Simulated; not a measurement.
## Lattice dynamics of CdH2Se2 (built on the sites of a database entry of CdH2O2)

How does CdH2Se2 (built on the sites of a database entry of CdH2O2) vibrate, and is this structure a minimum?

Main program and level: unnamed code; DFT PBEsol, scalar-relativistic, plane waves, PAW.

The structure was built from a prototype and need not be the compound's stable phase.

### 1. Starting point

Symmetry: P-3m1, No. 164, trigonal system. Conventional cell: a = 4.109 Å, b = 4.109 Å, c = 5.427 Å, α = 90.00°, β = 90.00°, γ = 120.00°. Cd has 6 Se at 2.71 Å nearest. Nearest to H lie 1 Se at 1.13 Å. Nearest to Se lie 1 H at 1.13 Å and 3 Cd at 2.71 Å. Farther neighbours and most contacts between anions are not listed.

### 2. Coarse relaxation

The start is far from rest, so a relaxation with loose tolerances brings it close first.

input.yaml reads:

```yaml
crystal:
  lattice:
    - [4.10949, 0.0, 0.0]
    - [-2.05475, 3.55893, 0.0]
    - [0.0, 0.0, 5.42744]
  atoms:
    - { symbol: Cd, position: [0.0, 0.0, 0.0] }
    - { symbol: H, position: [0.66666667, 0.33333333, 0.55096072] }
    - { symbol: H, position: [0.33333333, 0.66666667, 0.44903928] }
    - { symbol: Se, position: [0.66666667, 0.33333333, 0.759372] }
    - { symbol: Se, position: [0.33333333, 0.66666667, 0.240628] }
kpoints:
  mp_grid: { grid: [6, 6, 4] }
hamiltonian:
  xc: pbesol
scf:
  occupations: { method: gaussian, width: 0.1 }
output:
  forces: true
  stress: true
  eigenvalues: true
relax:
  adjacent_minimum: "off"
  f_tol: 0.05
  max_steps: 80
  cell: { stress_tol: 0.5 }
```

On the command line:

```sh
$ dft run input.yaml --threads 8 --pin off --max-ram 14336MiB --backend cpu --events-out ev --progress --plain --runs-dir out
```

Numbers of over 12 decimals in the logs are rounded to 6 here.

Log:

```text
The last accepted step is kept in <dir> (removed where the run ends without a failure and the disk answers)
Engine: dft, x86_64-unknown-linux-gnu
Pseudopotentials: kind: paw
Pseudopotential: Cd, paw, valence charge 20, recommended cutoff 420 eV (normal), Cd.paw
Pseudopotential: H, paw, valence charge 1, recommended cutoff 420 eV (normal), H.paw
[...]
cell:  # Å, volume = 94.8895 Å³
    - [4.310128, 3.027688682924586e-6, 4.122281928401279e-17]
    - [-2.155067, 3.732679, -2.0611409642006354e-17]
    - [5.444328857963825e-17, 0, 5.898033]
  atoms:
    - { symbol: Cd, position: [0, 0, 5.0500108560267e-18] }
    - { symbol: H, position: [0.666667, 0.333333, 0.529564] }
    - { symbol: H, position: [0.333333, 0.666667, 0.470436] }
    - { symbol: Se, position: [0.666667, 0.333333, 0.781774] }
    - { symbol: Se, position: [0.333333, 0.666667, 0.218226] }
[key lines of the parts left out:]
SCF converged after 7 iterations
Free energy (F): -19064.445396 eV
Fermi energy:    6.670926 eV
P = ⅓ Tr σ = 0.2253 GPa (2.253 kbar)
```

Run time: 2 s. Hardware: 8 threads of AMD EPYC 9R45, shared host; peak memory 0.57 GiB; 12 s of CPU time.

Step by step:

| step | energy less that of the first step (eV) | largest force component (eV/Å) | pressure (GPa) | volume (Å³) |
| --- | --- | --- | --- | --- |
| 1 | 0.0000 | 17.1699 | 32.34 | 79.38 |
| 2 | -4.0861 | 4.6773 | 7.01 | 91.50 |
| 3 | -4.5245 | 1.7613 | 4.59 | 96.98 |
| 4 | -4.7044 | 0.4158 | -0.32 | 96.02 |
| 5 | -4.7266 | 0.1166 | 0.35 | 94.18 |
| 6 | -4.7308 | 0.0202 | 0.21 | 94.89 |
| 7* | -4.7393 | 0.0108 | 0.23 | 94.89 |

Relaxation steps marked * repeat the geometry before them on a plane-wave basis chosen anew for their cell, so energy and pressure can jump there.

Forces are held to the 12 operations that the run works with; a distortion that breaks them can't arise in this run.

| conventional cell, symmetrised | before | after | change |
| --- | --- | --- | --- |
| a (Å) | 4.109 | 4.310 | +4.9 % |
| b (Å) | 4.109 | 4.310 | +4.9 % |
| c (Å) | 5.427 | 5.898 | +8.7 % |
| volume (Å³/atom) | 15.88 | 18.98 | +19.5 % |

The atoms that moved most (Å, as changes of fractional coordinates times the final cell):

| atom | dx | dy | dz | length |
| --- | --- | --- | --- | --- |
| Se4 | 0.000 | 0.000 | 0.132 | 0.132 |
| Se5 | 0.000 | 0.000 | -0.132 | 0.132 |
| H2 | 0.000 | 0.000 | -0.126 | 0.126 |
| H3 | 0.000 | 0.000 | 0.126 | 0.126 |

The relaxed structure:

```cif
data_structure
_symmetry_space_group_name_H-M 'P 1'
_symmetry_Int_Tables_number 1
_cell_length_a 4.3101
_cell_length_b 4.3101
_cell_length_c 5.8980
_cell_angle_alpha 90.000
_cell_angle_beta 90.000
_cell_angle_gamma 120.000
_cell_volume 94.89
loop_
_atom_site_label
_atom_site_type_symbol
_atom_site_fract_x
_atom_site_fract_y
_atom_site_fract_z
_atom_site_occupancy
Cd1 Cd 0.00000 0.00000 0.00000 1
H2 H 0.66667 0.33333 0.52956 1
H3 H 0.33333 0.66667 0.47044 1
Se4 Se 0.66667 0.33333 0.78177 1
Se5 Se 0.33333 0.66667 0.21823 1
```

A gap read on the k-mesh alone can miss the band edges.

Numbers from this step:

| Property | Result |
| --- | --- |
| pressure | 0.2253 GPa |
| gap on the k-mesh | 0.9443 eV |
| volume per atom | 18.98 Å³ |
| direct gap on mesh | 1.641 eV |

In this step the volume went from 15.88 to 18.98 Å³/atom.

### 3. Relaxation

The cell and atoms are relaxed, since residual forces and stress would shift the frequencies.

input.yaml reads:

```yaml
crystal:
  lattice:
    - [4.3101284356, 3.0277e-06, 0.0]
    - [-2.1550668399, 3.732679205, 0.0]
    - [0.0, 0.0, 5.8980331646]
  atoms:
    - { symbol: Cd, position: [0.0, 0.0, 0.0] }
    - { symbol: H, position: [0.6666666667, 0.3333333333, 0.5295636443] }
    - { symbol: H, position: [0.3333333333, 0.6666666667, 0.4704363557] }
    - { symbol: Se, position: [0.6666666667, 0.3333333333, 0.7817738825] }
    - { symbol: Se, position: [0.3333333333, 0.6666666667, 0.2182261175] }
kpoints:
  mp_grid: { grid: [6, 6, 4] }
hamiltonian:
  xc: pbesol
scf:
  occupations: { method: gaussian, width: 0.02 }
output:
  forces: true
  stress: true
  eigenvalues: true
  write_density: true
  write_potential: true
  elf: true
  volumetric_format: npy
relax:
  adjacent_minimum: "off"
  f_tol: 0.005
  max_steps: 80
  cell: { stress_tol: 0.05 }
```

Log:

```text
[...]
Crystal: 5 atoms, lattice volume = 94.890 Å³
Basis set: ecut = 420 eV, 1861 PW (Γ), exchange–correlation on 60×60×80 points (8 copies of the dense FFT grid, shifted against one another)
Bands: 33, of which v1, the nominal top of the filled ones, is band 27 counted from 1 (26 counted from 0)
Symmetry: 12 space group operations
[...]
k-points: 24 of 144
[...]
SCF iter   1: F=—  HF=-19064.451947 eV  |F-HF|=—  |Δ(HF+E_count)|=         —  Δρ=5.41e-3  dr2=2.35e-2  ethr=1.77e-3  ⟨swp⟩=6.3  Hψ=3145  notcnv=0
[...]
SCF iter   8: F=-19064.445396 eV  HF=-19064.445396 eV  |F-HF|=3.36e-8  |Δ(HF+E_count)|=   2.68e-7  Δρ=2.31e-6  dr2=9.85e-9  ethr=1.85e-10  ⟨swp⟩=8.9  Hψ=4803  notcnv=0
SCF 1 converged in 8 iterations: F = -19064.445396 eV  dr2 = 9.85e-9
[...]
relax step   1: F+E_penalty+E_count = -19064.44539574 eV  Δ(F+E_penalty+E_count) = +0.000e0 eV  max|allowed force component| = 1.083e-2 eV/Å  Δτ_max = 0.0000 Å  P = +0.225 GPa  Ω = 94.890 Å³  (8 SCF iters, dr2 threshold 1.00e-7 eV, accepted)
Crystal: 5 atoms, lattice volume = 95.785 Å³
Basis set: ecut = 420 eV, 1873 PW (Γ), exchange–correlation on 60×60×80 points (8 copies of the dense FFT grid, shifted against one another)
[...]
SCF iter   5: F=-19064.445442 eV  HF=-19064.445442 eV  |F-HF|=1.89e-7  |Δ(HF+E_count)|=   6.03e-7  Δρ=8.32e-6  dr2=9.25e-8  ethr=3.32e-10  ⟨swp⟩=9.1  Hψ=6354  notcnv=0
SCF 2 converged in 5 iterations: F = -19064.445442 eV  dr2 = 9.25e-8
relax step   2: F+E_penalty+E_count = -19064.44544173 eV  Δ(F+E_penalty+E_count) = -4.599e-5 eV  max|allowed force component| = 1.260e-2 eV/Å  Δτ_max = 0.0049 Å  P = -0.099 GPa  Ω = 95.785 Å³  energy of the carried Pulay correction = -3.195e-4 eV  (5 SCF iters, dr2 threshold 1.79e-7 eV, accepted)
Crystal: 5 atoms, lattice volume = 95.537 Å³
[...]
SCF iter   4: F=-19064.445608 eV  HF=-19064.445608 eV  |F-HF|=1.18e-8  |Δ(HF+E_count)|=   3.78e-8  Δρ=5.24e-6  dr2=3.35e-8  ethr=7.01e-11  ⟨swp⟩=6.0  Hψ=4882  notcnv=0
SCF 3 converged in 4 iterations: F = -19064.445608 eV  dr2 = 3.35e-8
relax step   3: F+E_penalty+E_count = -19064.44560848 eV  Δ(F+E_penalty+E_count) = -1.668e-4 eV  max|allowed force component| = 7.057e-3 eV/Å  Δτ_max = 0.0010 Å  P = +0.019 GPa  Ω = 95.537 Å³  energy of the carried Pulay correction = -2.312e-4 eV  (4 SCF iters, dr2 threshold 3.79e-8 eV, accepted)
[...]
relax step   4: F+E_penalty+E_count = -19064.44564845 eV  Δ(F+E_penalty+E_count) = -3.997e-5 eV  max|allowed force component| = 8.710e-3 eV/Å  Δτ_max = 0.0044 Å  P = +0.003 GPa  Ω = 95.393 Å³  energy of the carried Pulay correction = -1.801e-4 eV  (6 SCF iters, dr2 threshold 3.11e-9 eV, rejected (line search))
[...]
relax step   5: F+E_penalty+E_count = -19064.44563522 eV  Δ(F+E_penalty+E_count) = -2.674e-5 eV  max|allowed force component| = 2.283e-3 eV/Å  Δτ_max = 0.0020 Å  P = -0.004 GPa  Ω = 95.502 Å³  energy of the carried Pulay correction = -2.189e-4 eV  (8 SCF iters, accepted)
[...]
SCF iter   5: F=-19064.445854 eV  HF=-19064.445854 eV  |F-HF|=1.38e-10  |Δ(HF+E_count)|=   1.40e-9  Δρ=1.47e-7  dr2=4.94e-11  ethr=1.00e-12  ⟨swp⟩=5.8  Hψ=3418  notcnv=0
SCF 6 converged in 5 iterations: F = -19064.445854 eV  dr2 = 4.94e-11
relax step   6: F+E_penalty+E_count = -19064.44585373 eV  Δ(F+E_penalty+E_count) = -2.185e-4 eV  max|allowed force component| = 2.386e-3 eV/Å  Δτ_max = 0.0000 Å  P = -0.003 GPa  Ω = 95.502 Å³  stress off target by 1.36e-2 GPa  SCF on the basis re-selected at this cell (its energy is not comparable with the rows above)  (5 SCF iters)
[...]
SCF converged after 5 iterations
Free energy (F): -19064.445854 eV
[...]
Internal energy: -19064.445854 eV  (E = F + TS)
E sigma→0 (E₀):  -19064.445854 eV
Fermi energy:    6.573533 eV
[...]
--- Forces (eV/Å), atoms counted from 1 ---
  atom   1  Cd     0.00000000     0.00000000     0.00000000
  atom   2  H      0.00000000     0.00000000     0.00200313
  atom   3  H     -0.00000000     0.00000000    -0.00200313
  atom   4  Se    -0.00000000     0.00000000    -0.00238598
  atom   5  Se     0.00000000    -0.00000000     0.00238598
  max |Σ_I F_I| component: 6.94e-18 eV/Å
--- Stress (GPa, compression-positive) ---
        0.002143       0.000000       0.000000
       -0.000000       0.002143       0.000000
        0.000000       0.000000      -0.013556
  P = ⅓ Tr σ = -0.0031 GPa (-0.031 kbar)
--- Band table (eV; the first three rows and the last of 24) ---
  k-point 0: bands = [... 23 lower, 5.3296, 5.3296, 5.4093, 5.4093, 7.0340, 8.3226, 11.7284, 12.0493, ... 2 higher]
  k-point 1: bands = [... 23 lower, 5.2164, 5.2164, 5.5523, 5.5523, 7.6011, 8.7023, 11.2300, 11.7472, ... 2 higher]
  k-point 2: bands = [... 23 lower, 5.1637, 5.1637, 5.6353, 5.6353, 8.4687, 9.2103, 9.8642, 11.5128, ... 2 higher]
  k-point 23: bands = [... 23 lower, 1.7449, 3.8812, 5.0398, 5.0398, 9.9815, 9.9815, 10.2068, 12.5568, ... 2 higher]
--- Relaxed structure (5 steps of the walk, 4 accepted, 1 SCFs on fresh bases) ---
[...]
cell:  # Å, volume = 95.5023 Å³
    - [4.323202, 3.0369041447964078e-6, 5.444480576400294e-19]
    - [-2.161604, 3.744002, -2.7222436003700145e-19]
    - [7.450294691498723e-19, 0, 5.900275]
  atoms:
    - { symbol: Cd, position: [0, 0, 0] }
    - { symbol: H, position: [0.666667, 0.333333, 0.530093] }
    - { symbol: H, position: [0.333333, 0.666667, 0.469907] }
    - { symbol: Se, position: [0.666667, 0.333333, 0.782330] }
    - { symbol: Se, position: [0.333333, 0.666667, 0.217670] }
```

Wall time 1.8 s (8 threads); peak memory 0.57 GiB.

Step by step:

| step | energy less that of the first step (eV) | largest force component (eV/Å) | pressure (GPa) | volume (Å³) |
| --- | --- | --- | --- | --- |
| 1 | 0.0000 | 0.0108 | 0.23 | 94.89 |
| 2 | 0.0000 | 0.0126 | -0.10 | 95.79 |
| 3 | -0.0002 | 0.0071 | 0.02 | 95.54 |
| 4 | -0.0003 | 0.0087 | 0.00 | 95.39 |
| 5 | -0.0002 | 0.0023 | 0.00 | 95.50 |
| 6* | -0.0005 | 0.0024 | 0.00 | 95.50 |

Relaxation steps marked * repeat the geometry before them on a plane-wave basis chosen anew for their cell, so energy and pressure can jump there. Relaxation step 4 was tried and not accepted.

The run keeps the 12 symmetry operations that it works with, so distortions that break them were not tested.

| conventional cell, symmetrised | before | after | change |
| --- | --- | --- | --- |
| a (Å) | 4.310 | 4.323 | +0.3 % |
| b (Å) | 4.310 | 4.323 | +0.3 % |
| c (Å) | 5.898 | 5.900 | +0.0 % |
| volume (Å³/atom) | 18.98 | 19.10 | +0.6 % |

This step gave:

| Property | Result |
| --- | --- |
| pressure | -0.003090 GPa |
| gap on the k-mesh | 0.9215 eV |
| volume per atom | 19.10 Å³ |
| direct gap on mesh | 1.625 eV |

Electrostatic potential energy in the ac plane at fractional y = 0.333, with atoms of H and Se within 0.2 Å of it. With pseudopotentials it is smooth inside the atoms' cores, unlike the true potential.

Ten even steps from '0' (-15 eV) to '9' (11 eV), each cell a mean:
```
88788887545788
88888874101378
99999860232048
99999841455127
99999840354127
99999861021058
99999985201479
99999997413789
99999998201799
99999998413799
99999999877999
99999999999999
99999999999999
98889999999999
98888999999999
98888999999999
88888999999999
88778999999999
87778899888899
```
Columns run along a (4.3 Å; values clipped at the 3rd and 97th percentile), rows up along c (5.9 Å). Atoms in or near the plane, at fractional coordinates: H at (0.67, 0.53), Se at (0.67, 0.78).

ELF in the ac plane at fractional y = 0.333, with atoms of H and Se within 0.2 Å of it. It is the smooth field of the valence electrons, not physical close to the nuclei.

Ten even steps from '0' (0.01) to '9' (0.99), each cell a mean:
```
11111135666642
11111367777774
31112688645787
41013787413787
51014777413677
31002566655666
10001356787754
00000147999852
00000038999941
00000017999830
01210003687400
13332100122000
45554210000002
56766420000013
67776420000014
55665420000013
33333210000001
11111100000001
11111112232211
```
Columns run along a (4.3 Å), rows up along c (5.9 Å). Atoms in or near the plane, at fractional coordinates: H at (0.67, 0.53), Se at (0.67, 0.78).

Valence density in the ac plane at fractional y = 0.333, with atoms of H and Se within 0.2 Å of it. It is the smooth field of the valence electrons, not physical close to the nuclei.

Ten steps, logarithmic in the rise over the least value, from '_' (0 e/Å³) to '@' (32 e/Å³), each cell a mean:
```
______________............__
____________..::------::....
__________....--**##**==::..
__________..::==%%@@%%++::..
__________..::==##@@%%++::..
____________..::==**++--....
____________..::::----::..__
______________..::--::..____
______________..::--::..____
________________..::..______
____________________________
____________________________
____________________________
____....____________________
__........__________________
__........__________________
__......____________________
__......____________________
____....____________________
```
Columns run along a (4.3 Å), rows up along c (5.9 Å). Atoms in or near the plane, at fractional coordinates: H at (0.67, 0.53), Se at (0.67, 0.78).

In this step the volume went from 18.98 to 19.10 Å³/atom.

### 4. Tight relaxation

Phonons need a cell at rest on their own settings, so the relaxation is repeated with tight tolerances on forces and stress, using the mesh and the filling of the phonon run that follows.

input.yaml reads:

```yaml
crystal:
  lattice:
    - [4.3232023774, 3.0369e-06, 0.0]
    - [-2.1616038188, 3.7440015661, 0.0]
    - [0.0, 0.0, 5.9002745073]
  atoms:
    - { symbol: Cd, position: [0.0, 0.0, 0.0] }
    - { symbol: H, position: [0.6666666667, 0.3333333333, 0.5300927097] }
    - { symbol: H, position: [0.3333333333, 0.6666666667, 0.4699072903] }
    - { symbol: Se, position: [0.6666666667, 0.3333333333, 0.7823298315] }
    - { symbol: Se, position: [0.3333333333, 0.6666666667, 0.2176701685] }
kpoints:
  mp_grid: { grid: [6, 6, 4] }
hamiltonian:
  xc: pbesol
scf:
  occupations: { method: fixed }
output:
  forces: true
  stress: true
  eigenvalues: true
relax:
  adjacent_minimum: "off"
  f_tol: 0.001
  max_steps: 60
  cell: { stress_tol: 0.01 }
```

Log:

```text
[...]
Crystal: 5 atoms, lattice volume = 95.502 Å³
Basis set: ecut = 420 eV, 1873 PW (Γ), exchange–correlation on 60×60×80 points (8 copies of the dense FFT grid, shifted against one another)
Bands: 33, of which v1, the nominal top of the filled ones, is band 27 counted from 1 (26 counted from 0)
Symmetry: 12 space group operations
[...]
k-points: 24 of 144
[...]
cell:  # Å, volume = 95.4975 Å³
    - [4.323203, 3.0369392101890084e-6, 0]
    - [-2.161604, 3.744002, 0]
    - [0, 0, 5.899975]
  atoms:
    - { symbol: Cd, position: [0, 0, 0] }
    - { symbol: H, position: [0.666667, 0.333333, 0.530072] }
    - { symbol: H, position: [0.333333, 0.666667, 0.469928] }
    - { symbol: Se, position: [0.666667, 0.333333, 0.782306] }
    - { symbol: Se, position: [0.333333, 0.666667, 0.217694] }
[key lines of the parts left out:]
SCF converged after 5 iterations
Free energy (F): -19064.445854 eV
Fermi energy:    6.113096 eV
P = ⅓ Tr σ = -0.0012 GPa (-0.012 kbar)
```

Wall time 1.2 s (8 threads); peak memory 0.57 GiB.

Little changed from the start: no atom moved by 0.005 Å and no cell edge by 0.1 %.

Numbers from this step:

- pressure: -0.001229 GPa
- gap on the k-mesh: 0.9216 eV

The largest force component left is 0.32 meV/Å and the pressure is -0.001 GPa, within the tolerances set. The cell now holds 19.10 Å³/atom.

(Continued in part 2 of 3.)

[Logs are printed without paths, hosts, clocks, repeated set-up lines and the standing remarks that a program may print on its own settings, such as how far it seeks lower states.]

[Hosts, paths, dates, database ids (printed as entryN), source tags and the programs' standing remarks are cut or masked in the printed files.]
